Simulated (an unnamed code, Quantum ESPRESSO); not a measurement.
**GaN (001), wurtzite: biaxial strain and the free axis**

A thin film takes the in-plane lattice of its substrate and is free along the normal. How do the free axis and the stress follow the misfit? The strained cell has c along the film normal; unstrained it is a = 3.1827 Å, b = 3.1827 Å, c = 5.1856 Å, α = 90.00°, β = 90.00°, γ = 120.00°, with 4 atoms.

Calculated with the unnamed code, PBEsol, PAW files of the set soft_1, cutoff 600 eV, Fermi–Dirac smearing 0.02 eV, k-mesh 10×10×6, no spin polarisation, no spin-orbit coupling.

Relaxed positions at 0 %:

```
atom       x       y       z
  Ga  0.3333  0.6667  0.0003
  Ga  0.6667  0.3333  0.5003
   N  0.6667  0.3333  0.1236
   N  0.3333  0.6667  0.6236
```

```csv
ε∥ (%),a (Å),c (Å),ε⊥ (%),"σ (GPa, tension positive)"
−3,3.0872,5.2621,1.475,−14.25
−1,3.1508,5.2108,0.486,−4.43
0,3.1827,5.1856,0.000,0.00
1,3.2145,5.1605,−0.483,4.11
2,3.2463,5.1357,−0.962,7.90
3,3.2781,5.1110,−1.439,11.36
```

**Question.** A film of this kind shows the reflection with d = c/2 at 2θ = 34.221° (Cu Kα1, λ = 1.5406 Å). What are its in-plane strain and stress?

Least squares with y = y0 + y1 ε + y2 ε² (ε in %) gives ε⊥ = 0.000 + (−0.4855) ε + (0.0020) ε² and σ = 0.00 + (4.269) ε + (−0.161) ε² GPa. The linear terms put the ratio of free to applied strain at −0.485 and the biaxial modulus at 427 GPa.

Bragg's law gives c = 2λ/(2 sin θ) = 5.2363 Å, so ε⊥ = 0.978 %. Solving the quadratic for the root near zero gives ε∥ = −2.00 % and σ = −9.17 GPa. The run was made at −2 % and its stress is −9.19 GPa.

With c as the unique axis, zero normal stress gives ε⊥/ε∥ = −2C13/C33 for relaxed atoms, so 2C13/C33 is about 0.49.

The negative ε² term means that the crystal stiffens in compression and softens in tension.

The same fit over all rows at other levels or in other programs gives the strain ratio = −0.490 with PBEsol (Quantum ESPRESSO, GBRV), −0.497 with LDA (Quantum ESPRESSO, GBRV) and −0.490 with PBEsol (Quantum ESPRESSO, PseudoDojo).

Measured cost of this study's runs, whether or not they are used above (GaN, 4 atoms), on shared hosts:

| program | run | level | k-mesh | cutoff | hardware | runs | wall time |
| --- | --- | --- | --- | --- | --- | --- | --- |
| unnamed code | cell relaxation | PBEsol | 10×10×6 | 600 eV | 8 threads of Arm Neoverse V1 | 1 | 6.5 s |
| unnamed code | cell relaxation and bands | PBEsol | 10×10×6 | 600 eV | 8 threads of Arm Neoverse V1 | 7 | 6.4 to 10 s each |

[Logs are printed without paths, hosts, clocks, repeated set-up lines and the standing remarks that a program may print on its own settings, such as how far it seeks lower states.]

[This study's Quantum ESPRESSO runs used version 7.5.]
